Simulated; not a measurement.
## IrSe2 (1T sheet): how robust is the cRPA U?

What does U in IrSe2 (1T sheet) depend on besides the window?

Program: an electronic-structure code. Level of theory: constrained RPA on PBE, plane waves, PAW. Results are calculated unless marked as measured.

## Step 1: The structure

The cell holds 3 atoms: 1 Ir and 2 Se. Its edges and angles: a = 3.696 Å, b = 3.696 Å, c = 29.947 Å, α = 90.0°, β = 90.0°, γ = 120.0°. Vacuum lies along c.

The structure was relaxed with PBE. The structure was generated from a model, not taken from a measurement. The runs that relaxed it are not among those shown. The program's search for lower electronic states was switched off, so nothing shows that the state found is the lowest. Spin-orbit coupling is left out unless a step names it. The default PAW set here is soft_2. Its files were made with PBE. The Coulomb interaction is cut off across the vacuum.

## Step 2: Base: Ir t2g + anion p, bands v9 to v1, 6×6×1 mesh, medium accuracy

Constrained RPA screens the interaction with every transition except those inside the target bands, which a later many-body model would treat itself.

File input.yaml:

```yaml
crystal:
  lattice:
    - [0.0, -2.61333782, 2.61333782]
    - [2.61333782, 0.0, -2.61333782]
    - [17.28985399, 17.28985399, 17.28985399]
  atoms:
    - { symbol: Ir, position: [0.0, 0.0, 0.3184544851] }
    - { symbol: Se, position: [0.3333333333, 0.6666666667, 0.3623016415] }
    - { symbol: Se, position: [0.6666666667, 0.3333333333, 0.2746073286] }
  periodic: [true, true, false]
kpoints:
  mp_grid: { grid: [6, 6, 1] }
hamiltonian:
  xc: pbe
scf:
  occupations: { method: gaussian, width: 0.08 }
  n_extra_bands: 19
  max_iter: 150
  lower_state_search: "off"
output:
  crpa:
    kmesh: [6, 6, 1]
    target_bands: [v9, v1]
    projections:
      - { species: Ir, l: d, shell: 5, orbitals: [dxz, dyz, dxy] }
      - { species: Se, l: p, shell: 4 }
  local_orbitals:
    kmesh: [12, 12, 1]
    orbitals:
      - { species: Ir, l: d, shell: 5, orbitals: [dxz, dyz, dxy] }
      - { species: Se, l: p, shell: 4 }
    window: { bands: [v9, v1] }
    seedname: lo
```

Command:

```
$ dft run input.yaml --threads 4 --pin off --max-ram 14745MiB --backend cpu --events-out ev --progress --plain --runs-dir out
```

Numbers of over 12 decimals in the logs are rounded to 6 here.

The log of the run:

```text
scf.n_extra_bands = 19 over 25 filled bands (N_el = 49.0): the run solves 44 bands
Engine: dft, aarch64-unknown-linux-gnu
Pseudopotentials: kind: paw
Pseudopotential: Ir, paw, valence charge 17, recommended cutoff 420 eV (normal), Ir.paw
Pseudopotential: Se, paw, valence charge 16, recommended cutoff 420 eV (normal), Se.paw
Functional definition: PBE
  parameter kappa = 0.804
  parameter beta = 0.066725
  exchange = pbe_x(kappa = kappa, mu = beta*pi^2/3)
  correlation = pbe_c(beta = beta)
Crystal: 3 atoms, lattice volume = 354.245 Å³
Basis set: ecut = 420 eV, 6929 PW (Γ)
Bands: 44, of which v1, the nominal top of the filled ones, is band 25 counted from 1 (24 counted from 0)
Symmetry: 12 space group operations
Space group: P-3m1 (ITA 164), of the structure as read, at distance tolerance 7.1e-5 Å
k-points: 7 of 36
Non-local potential: Ir, projectors of the file, l = 0: 3, l = 1: 2, l = 2: 2, l = 3: 1
Non-local potential: Se, projectors of the file, l = 0: 2, l = 1: 2, l = 2: 3, l = 3: 1
PAW form: soft (Blöchl's): semilocal exchange-correlation on the pseudo side does not see the compensation charge
PAW one-centre angular grid: Ir, 590 points (default); XC on 64 Gauss nodes
PAW one-centre angular grid: Se, 590 points (default); XC on 64 Gauss nodes
Initial density: superposition of atomic densities (neutral atoms: chi_scale 0, normalization atom), corrected by the library's trained network
Initial wavefunctions: pseudopotential atomic-orbital guess
Functional: x = pbe(κ = 0.804, μ = 0.219515), c = pbe(β = 0.066725)
SCF iter   1: F=—  HF=-22874.015254 eV  |F-HF|=—  |Δ(HF+E_count)|=         —  Δρ=2.59e-3  dr2=2.58e-2  ethr=1.77e-3  ⟨swp⟩=11.7  Hψ=2081  notcnv=0  defer=48
preconditioner: auto → LDOS  [insulator: Δε(μ)=0.133 eV  Ē_g=12.881 eV  σ=0.080 eV  W_gap=0.76  n_scr=18 (ndim 8)  ℏωp=9.0 eV  f_vac=0.792  D(μ)=2.92/eV (n_scr^D=10)  ε∞_Penn≈1.5  β→1.0]
SCF iter   2: F=—  HF=-22874.006968 eV  |F-HF|=—  |Δ(HF+E_count)|=   8.29e-3  Δρ=9.04e-4  dr2=5.02e-3  ethr=5.28e-5  ⟨swp⟩=3.1  Hψ=663  notcnv=0  defer=88
SCF iter   3: F=—  HF=-22874.006276 eV  |F-HF|=—  |Δ(HF+E_count)|=   6.92e-4  Δρ=5.04e-4  dr2=1.34e-3  ethr=1.02e-5  ⟨swp⟩=3.0  Hψ=412  notcnv=0  defer=88
SCF iter   4: F=—  HF=-22874.006143 eV  |F-HF|=—  |Δ(HF+E_count)|=   1.33e-4  Δρ=1.89e-4  dr2=2.27e-4  ethr=2.74e-6  ⟨swp⟩=3.0  Hψ=347  notcnv=0  defer=88
SCF iter   5: F=—  HF=-22874.006147 eV  |F-HF|=—  |Δ(HF+E_count)|=   4.55e-6  Δρ=4.53e-5  dr2=5.18e-6  ethr=4.64e-7  ⟨swp⟩=3.0  Hψ=322  notcnv=0  defer=88
SCF iter   6: F=—  HF=-22874.006158 eV  |F-HF|=—  |Δ(HF+E_count)|=   1.12e-5  Δρ=1.24e-5  dr2=1.24e-6  ethr=1.06e-8  ⟨swp⟩=3.6  Hψ=503  notcnv=0  defer=88
[...]
cRPA screening: q 26/36 (q-point 12)
cRPA screening: q 28/36 (q-point 15)
cRPA screening: q 30/36 (q-point 16)
cRPA screening: q 34/36 (q-point 17)
cRPA screening: q 36/36 (q-point 22)
SCF converged after 7 iterations
Free energy (F): -22874.006159 eV
Harris-Foulkes:  -22874.006159 eV  (|F-HF|=3.52e-8)
Internal energy: -22873.991885 eV  (E = F + TS)
E sigma→0 (E₀):  -22873.999022 eV
Entropy (-TS):   -0.014274 eV (-4.758 meV/atom)
Fermi energy:    -5.418778 eV
--- Per-component energies (eV) ---
  E_band       = -1791.251952
  E_kinetic    = 858.810138
  E_local      = -119199.230988  (includes V_loc(G=0)·N_el)
  E_nonlocal   = -1115.554404
  E_hartree    = 58978.486833
  E_xc         = -474.890861
  E_vxc        = -494.426062  (∫ρ·V_xc dr)
  E_paw        = -13048.195699  (= ΣΔE_a)
  E_vpaw       = 202.211728  (= ΣTr[D̂ρ^β])
  E_aug_tail   = -0.001092  (compensation charges beyond the density's cutoff)
  E_ewald      = 51126.584190
  E_smearing   = -0.014274  (= −TS)
  E_closure    = -0.000000  (closes the sum)
  Σ components = -22874.006159   (vs F -22874.006159, Δ=0.00e0)
--- Band table (eV; the first three rows and the last of 7) ---
  k-point 0: bands = [... 21 lower, -6.2903, -5.9799, -5.6020, -5.6020, -1.9005, -1.9005, -0.9864, -0.4184, ... 15 higher]
  k-point 1: bands = [... 21 lower, -6.8071, -5.8552, -5.3803, -5.1459, -3.2486, -2.2699, -0.2609, 0.0037, ... 15 higher]
  k-point 2: bands = [... 21 lower, -7.1154, -6.4781, -5.8352, -5.5442, -3.0346, -2.3112, -0.3109, 1.0356, ... 15 higher]
  k-point 6: bands = [... 21 lower, -7.8783, -7.0004, -5.6434, -5.6434, -3.0608, -3.0608, 0.9287, 2.6572, ... 15 higher]
  the weakly bound empty levels are not read free of the cell's end (no_gap_told)
--- cRPA (band scheme, projected local orbitals): target bands 17..25 (1-based), 9 Wannier function(s), 6×6×1 mesh, 50 bands' worth read of 55 solved, ecut_chi 136.0 eV, v(q+G=0) probe_charge, pair densities all_electron ---
  χ-basis size per q: N_G = 1230..1317
  window electrons = 17.0000, filled by tetrahedron_uncorrected; constrained ε̄⁻¹(q = 0, 0) head = 0.569388; min gauge Gram eig = 0.3094
  Kanamori averages over each shell's own Wannier functions (sites counted from 0, functions from 1):
  Each shell's averages of U are screened by what lies outside the whole window alone: parameters of one model of all the shells.
    Site 0, 5D, 3 of 5 d orbitals (Wannier functions 1, 2, 3; wannier90's mr 2, 3, 5):
      screened: U = 3.5291 eV, U' = 2.6825 eV, J = 0.4055 eV
      screened, to within: U = 6.6e-3 eV, U' = 6.6e-3 eV, J = 7.5e-4 eV
      bare: V = 14.2053 eV, V' = 13.0093 eV, J = 0.5842 eV
    Site 1, 4P, 3 of 3 p orbitals (Wannier functions 4, 5, 6; wannier90's mr 1, 2, 3):
      screened: U = 3.2751 eV, U' = 2.3823 eV, J = 0.2782 eV
      screened, to within: U = 7.2e-3 eV, U' = 7.2e-3 eV, J = 1.2e-3 eV
      bare: V = 10.4710 eV, V' = 8.6562 eV, J = 0.4780 eV
    Site 2, 4P, 3 of 3 p orbitals (Wannier functions 7, 8, 9; wannier90's mr 1, 2, 3):
      screened: U = 3.2751 eV, U' = 2.3823 eV, J = 0.2782 eV
      screened, to within: U = 7.2e-3 eV, U' = 7.2e-3 eV, J = 1.2e-3 eV
      bare: V = 10.4710 eV, V' = 8.6562 eV, J = 0.4780 eV
  Hermiticity witness max|P − P†| over intra, direct and exchange elements: 1.24e-14 eV (screened), 6.90e-17 eV (bare)
  Reality witness max|Im| over intra, direct and exchange elements: 1.98e-12 eV (screened), 4.43e-12 eV (bare)
```

It took 12 min on 4 threads of Arm Neoverse V1, shared host; peak memory 2.2 GiB.

Numbers from this step:

```
U                                                 : 3.529 eV
U prime (inter-orbital)                           : 2.682 eV
J                                                 : 0.4055 eV
bare V                                            : 14.21 eV
bare J                                            : 0.5842 eV
stated bound on U                                 : 0.006532 eV
U over bare V                                     : 0.2484
electrons in the window                           : 17.00
head of the constrained inverse dielectric matrix : 0.5694
least eigenvalue of the projection's overlap      : 0.3094
target functions                                  : 9
bands in the sums                                 : 50
r.m.s. miss of the model bands                    : 0.001025 eV
width of the target bands                         : 6.413 eV
weight of the projected orbitals in the window    : 0.9443
```

On the Ir t2g shell, screening brings the on-site interaction from 14.2 eV down to U = 3.53 eV.

## Step 3: Changed: 3×3×1 mesh

input.yaml: that of step 2 with these lines changed.

```diff
@@ -21,3 +21,3 @@
   crpa:
-    kmesh: [6, 6, 1]
+    kmesh: [3, 3, 1]
     target_bands: [v9, v1]
@@ -26,8 +26 @@
       - { species: Se, l: p, shell: 4 }
-  local_orbitals:
-    kmesh: [12, 12, 1]
-    orbitals:
-      - { species: Ir, l: d, shell: 5, orbitals: [dxz, dyz, dxy] }
-      - { species: Se, l: p, shell: 4 }
-    window: { bands: [v9, v1] }
-    seedname: lo
```

The log of the run:

```text
[...]
Crystal: 3 atoms, lattice volume = 354.245 Å³
Basis set: ecut = 420 eV, 6929 PW (Γ)
Bands: 44, of which v1, the nominal top of the filled ones, is band 25 counted from 1 (24 counted from 0)
[... 1 set-up line as in the run before ...]
[...]
k-points: 7 of 36
[...]
SCF iter   1: F=—  HF=-22874.015254 eV  |F-HF|=—  |Δ(HF+E_count)|=         —  Δρ=2.59e-3  dr2=2.58e-2  ethr=1.77e-3  ⟨swp⟩=11.7  Hψ=2081  notcnv=0  defer=48
[...]
SCF iter   7: F=-22874.006159 eV  HF=-22874.006159 eV  |F-HF|=3.52e-8  |Δ(HF+E_count)|=   1.09e-6  Δρ=1.85e-6  dr2=2.48e-8  ethr=2.04e-10  ⟨swp⟩=20.1  Hψ=2463  notcnv=0
SCF 1 converged in 7 iterations: F = -22874.006159 eV  dr2 = 2.48e-8
[...]
NSCF: frozen V_eff on 3 k-points
[...]
cRPA screening: q 1/9
cRPA screening: q 2/9
cRPA screening: q 6/9 (q-point 5)
cRPA screening: q 8/9 (q-point 6)
SCF converged after 7 iterations
[...]
k-point 6: bands = [... 21 lower, -7.8783, -7.0004, -5.6434, -5.6434, -3.0608, -3.0608, 0.9287, 2.6572, ... 15 higher]
  the weakly bound empty levels are not read free of the cell's end (no_gap_told)
[...]
χ-basis size per q: N_G = 1230..1317
[...]
Site 0, 5D, 3 of 5 d orbitals (Wannier functions 1, 2, 3; wannier90's mr 2, 3, 5):
      screened: U = 3.6614 eV, U' = 2.8103 eV, J = 0.4077 eV
      screened, to within: U = 8.0e-3 eV, U' = 8.0e-3 eV, J = 8.5e-4 eV
      bare: V = 14.2749 eV, V' = 13.0773 eV, J = 0.5847 eV
    Site 1, 4P, 3 of 3 p orbitals (Wannier functions 4, 5, 6; wannier90's mr 1, 2, 3):
      screened: U = 3.3547 eV, U' = 2.4707 eV, J = 0.2740 eV
      screened, to within: U = 8.3e-3 eV, U' = 8.3e-3 eV, J = 1.3e-3 eV
      bare: V = 10.5436 eV, V' = 8.7533 eV, J = 0.4700 eV
    Site 2, 4P, 3 of 3 p orbitals (Wannier functions 7, 8, 9; wannier90's mr 1, 2, 3):
      screened: U = 3.3547 eV, U' = 2.4707 eV, J = 0.2740 eV
      screened, to within: U = 8.3e-3 eV, U' = 8.3e-3 eV, J = 1.3e-3 eV
      bare: V = 10.5436 eV, V' = 8.7533 eV, J = 0.4700 eV
[...]
[key lines of the parts left out:]
Free energy (F): -22874.006159 eV
Fermi energy:    -5.418778 eV
```

Wall time 99 s (4 threads); peak memory 2 GiB.

Numbers from this step:

| Property | Result |
| --- | --- |
| U | 3.661 eV |
| U prime (inter-orbital) | 2.810 eV |
| J | 0.4077 eV |
| bare V | 14.27 eV |
| bare J | 0.5847 eV |
| stated bound on U | 0.007927 eV |
| U over bare V | 0.2565 |
| electrons in the window | 17 |
| head of the constrained inverse dielectric matrix | 0.5723 |
| least eigenvalue of the projection's overlap | 0.3094 |
| target functions | 9 |
| bands in the sums | 50 |
| width of the target bands | 6.413 eV |
| weight of the projected orbitals in the window | 0.9443 |

On the Ir t2g shell, screening brings the on-site interaction from 14.3 eV down to U = 3.66 eV.

## Step 4: Changed: sums over states on smooth products

input.yaml: that of step 3 with these lines changed.

```diff
@@ -21,3 +21,3 @@
   crpa:
-    kmesh: [3, 3, 1]
+    kmesh: [6, 6, 1]
     target_bands: [v9, v1]
@@ -26 +26,5 @@
       - { species: Se, l: p, shell: 4 }
+    accuracy: sum_over_states
+    pair_densities: pseudo
+    n_empty_bands: 50
+    ecut_chi: 136
```

The log of the run:

```text
[...]
Crystal: 3 atoms, lattice volume = 354.245 Å³
Basis set: ecut = 420 eV, 6929 PW (Γ)
Bands: 44, of which v1, the nominal top of the filled ones, is band 25 counted from 1 (24 counted from 0)
[... 1 set-up line as in the run before ...]
[...]
k-points: 7 of 36
[...]
screened: U = 3.7245 eV, U' = 2.6922 eV, J = 0.4853 eV
      bare: V = 14.2053 eV, V' = 13.0093 eV, J = 0.5842 eV
    Site 1, 4P, 3 of 3 p orbitals (Wannier functions 4, 5, 6; wannier90's mr 1, 2, 3):
      screened: U = 3.5112 eV, U' = 2.4275 eV, J = 0.3327 eV
      bare: V = 10.4710 eV, V' = 8.6562 eV, J = 0.4780 eV
    Site 2, 4P, 3 of 3 p orbitals (Wannier functions 7, 8, 9; wannier90's mr 1, 2, 3):
      screened: U = 3.5112 eV, U' = 2.4275 eV, J = 0.3327 eV
      bare: V = 10.4710 eV, V' = 8.6562 eV, J = 0.4780 eV
[...]
[key lines of the parts left out:]
SCF converged after 7 iterations
Free energy (F): -22874.006159 eV
Fermi energy:    -5.418778 eV
```

It took 50 s on 4 threads; peak memory 1 GiB.

This variant gives U = 3.72 eV against 3.53 eV. It is a finite sum over empty states with no bound on its error and stays out of the table below.

## Step 5: Changed: sums over states

input.yaml: that of step 4 with these lines changed.

```diff
@@ -27,4 +27,3 @@
     accuracy: sum_over_states
-    pair_densities: pseudo
     n_empty_bands: 50
-    ecut_chi: 136
+    ecut_chi: 70
```

The log of the run:

```text
[...]
Crystal: 3 atoms, lattice volume = 354.245 Å³
Basis set: ecut = 420 eV, 6929 PW (Γ)
Bands: 44, of which v1, the nominal top of the filled ones, is band 25 counted from 1 (24 counted from 0)
[... 1 set-up line as in the run before ...]
[...]
k-points: 7 of 36
[...]
screened: U = 3.5726 eV, U' = 2.6339 eV, J = 0.4455 eV
      bare: V = 14.2053 eV, V' = 13.0093 eV, J = 0.5842 eV
    Site 1, 4P, 3 of 3 p orbitals (Wannier functions 4, 5, 6; wannier90's mr 1, 2, 3):
      screened: U = 3.4703 eV, U' = 2.4069 eV, J = 0.3259 eV
      bare: V = 10.4710 eV, V' = 8.6562 eV, J = 0.4780 eV
    Site 2, 4P, 3 of 3 p orbitals (Wannier functions 7, 8, 9; wannier90's mr 1, 2, 3):
      screened: U = 3.4703 eV, U' = 2.4069 eV, J = 0.3259 eV
      bare: V = 10.4710 eV, V' = 8.6562 eV, J = 0.4780 eV
[...]
[key lines of the parts left out:]
SCF converged after 7 iterations
Free energy (F): -22874.006159 eV
Fermi energy:    -5.418778 eV
```

Elapsed: 54 s, on 4 threads; peak memory 1.1 GiB.

This variant gives U = 3.57 eV against 3.53 eV. It is a finite sum over empty states with no bound on its error and stays out of the table below.

## Step 6: Changed: strain -3%

The cell differs from the one that the last finished run ended in (a 3.696 → 3.585 Å, b 3.696 → 3.585 Å).

input.yaml: that of step 5 with these lines changed.

```diff
@@ -2,4 +2,4 @@
   lattice:
-    - [0.0, -2.61333782, 2.61333782]
-    - [2.61333782, 0.0, -2.61333782]
+    - [0.0, -2.5349376854, 2.5349376854]
+    - [2.5349376854, 0.0, -2.5349376854]
     - [17.28985399, 17.28985399, 17.28985399]
@@ -26,4 +26,8 @@
       - { species: Se, l: p, shell: 4 }
-    accuracy: sum_over_states
-    n_empty_bands: 50
-    ecut_chi: 70
+  local_orbitals:
+    kmesh: [12, 12, 1]
+    orbitals:
+      - { species: Ir, l: d, shell: 5, orbitals: [dxz, dyz, dxy] }
+      - { species: Se, l: p, shell: 4 }
+    window: { bands: [v9, v1] }
+    seedname: lo
```

The log of the run:

```text
[...]
Crystal: 3 atoms, lattice volume = 333.309 Å³
Basis set: ecut = 420 eV, 6419 PW (Γ)
Bands: 44, of which v1, the nominal top of the filled ones, is band 25 counted from 1 (24 counted from 0)
[... 1 set-up line as in the run before ...]
[...]
k-points: 7 of 36
[...]
screened: U = 3.3618 eV, U' = 2.4667 eV, J = 0.2889 eV
      screened, to within: U = 6.9e-3 eV, U' = 6.9e-3 eV, J = 1.4e-3 eV
      bare: V = 10.5738 eV, V' = 8.7832 eV, J = 0.4968 eV
    Site 2, 4P, 3 of 3 p orbitals (Wannier functions 7, 8, 9; wannier90's mr 1, 2, 3):
      screened: U = 3.3618 eV, U' = 2.4667 eV, J = 0.2889 eV
      screened, to within: U = 6.9e-3 eV, U' = 6.9e-3 eV, J = 1.4e-3 eV
      bare: V = 10.5738 eV, V' = 8.7832 eV, J = 0.4968 eV
[...]
[key lines of the parts left out:]
SCF converged after 6 iterations
Free energy (F): -22873.882845 eV
Fermi energy:    -5.286655 eV
```

The job ended after 11 min (4 threads; peak memory 2.2 GiB; 43 min of CPU time).

Numbers from this step:

* U: 3.610 eV
* U prime (inter-orbital): 2.763 eV
* J: 0.4060 eV
* bare V: 14.20 eV
* bare J: 0.5839 eV
* stated bound on U: 0.006116 eV
* U over bare V: 0.2542
* electrons in the window: 17.00
* head of the constrained inverse dielectric matrix: 0.5724
* least eigenvalue of the projection's overlap: 0.2986
* target functions: 9
* bands in the sums: 50
* r.m.s. miss of the model bands: 0.001353 eV
* width of the target bands: 6.929 eV
* weight of the projected orbitals in the window: 0.9430

On the Ir t2g shell, screening brings the on-site interaction from 14.2 eV down to U = 3.61 eV.

## Step 7: Changed: LDA

This step: constrained RPA on LDA, plane waves, PAW.

input.yaml, the sections that differ from step 6:

```yaml
crystal:
  lattice:
    - [0.0, -2.61333782, 2.61333782]
    - [2.61333782, 0.0, -2.61333782]
    - [17.28985399, 17.28985399, 17.28985399]
  atoms:
    - { symbol: Ir, position: [0.0, 0.0, 0.3184544851] }
    - { symbol: Se, position: [0.3333333333, 0.6666666667, 0.3623016415] }
    - { symbol: Se, position: [0.6666666667, 0.3333333333, 0.2746073286] }
  periodic: [true, true, false]
hamiltonian:
  xc: lda
output:
  crpa:
    kmesh: [6, 6, 1]
    target_bands: [v9, v1]
    projections:
      - { species: Ir, l: d, shell: 5, orbitals: [dxz, dyz, dxy] }
      - { species: Se, l: p, shell: 4 }
# kpoints, scf: as in step 6
```

The log of the run:

```text
[...]
Crystal: 3 atoms, lattice volume = 354.245 Å³
Basis set: ecut = 420 eV, 6929 PW (Γ)
Bands: 44, of which v1, the nominal top of the filled ones, is band 25 counted from 1 (24 counted from 0)
[... 1 set-up line as in the run before ...]
[...]
k-points: 7 of 36
[...]
screened: U = 3.2126 eV, U' = 2.3249 eV, J = 0.2749 eV
      screened, to within: U = 7.0e-3 eV, U' = 7.0e-3 eV, J = 1.2e-3 eV
      bare: V = 10.4459 eV, V' = 8.6313 eV, J = 0.4727 eV
    Site 2, 4P, 3 of 3 p orbitals (Wannier functions 7, 8, 9; wannier90's mr 1, 2, 3):
      screened: U = 3.2126 eV, U' = 2.3249 eV, J = 0.2749 eV
      screened, to within: U = 7.0e-3 eV, U' = 7.0e-3 eV, J = 1.2e-3 eV
      bare: V = 10.4459 eV, V' = 8.6313 eV, J = 0.4727 eV
[...]
[key lines of the parts left out:]
SCF converged after 7 iterations
Free energy (F): -22430.140633 eV
Fermi energy:    -5.645499 eV
```

Run time: 12 min. Hardware: 4 threads; peak memory 2.2 GiB; 47 min of CPU time.

Numbers from this step:

- U: 3.465 eV
- U prime (inter-orbital): 2.623 eV
- J: 0.4027 eV
- bare V: 14.15 eV
- bare J: 0.5813 eV
- stated bound on U: 0.006304 eV
- U over bare V: 0.2448
- electrons in the window: 17.00
- head of the constrained inverse dielectric matrix: 0.5620
- least eigenvalue of the projection's overlap: 0.3056
- target functions: 9
- bands in the sums: 50
- width of the target bands: 6.439 eV
- weight of the projected orbitals in the window: 0.9438

On the Ir t2g shell, screening brings the on-site interaction from 14.2 eV down to U = 3.46 eV.

## Step 8: Side by side

Times are wall times on 4 threads of Arm Neoverse V1, shared host, good to a factor of about two.

```tsv
run	bare V (eV)	U (eV)	J (eV)	bound on U (eV)	width (eV)	time
target window	14.21	3.529	0.406	0.0065	6.41	12 min
3×3×1 mesh	14.27	3.661	0.408	0.0079	6.41	99 s
strain -3%	14.20	3.610	0.406	0.0061	6.93	11 min
LDA	14.15	3.465	0.403	0.0063	6.44	12 min
```

## Step 9: What came out

| Property | Result |
| --- | --- |
| target window | U 3.53 eV, J 0.41 eV |
| 3×3×1 mesh | U 3.66 eV, J 0.41 eV |
| strain -3% | U 3.61 eV, J 0.41 eV |
| LDA | U 3.46 eV, J 0.40 eV |

In words: 3×3×1 mesh moves U by +0.13 eV at 0.14 times the time. Strain -3% moves U by +0.08 eV. LDA moves U by −0.06 eV. The printed bound covers the solver alone, not the mesh, and no denser mesh than the base was run. The parent state is non-magnetic and the interaction static (zero frequency); U depends on the window and the orbitals, so it belongs to this model alone. Spin-orbit coupling, which is strong for atoms this heavy, is left out. A window that holds the anion p bands defines a model with explicit ligands; its U belongs to that model and is not the U of DFT+U.

[Paths, hosts, dates, memory and timing lines, banners, echoed tables and standing remarks are left out of the program output.]

[Logs are printed without paths, hosts, clocks, repeated set-up lines and the standing remarks that a program may print on its own settings, such as how far it seeks lower states.]

[Runs of the session that timed out or met a known fault of the program may be left out.]

[Hosts, paths, dates, database ids (printed as entryN), source tags and the programs' standing remarks are cut or masked in the printed files.]
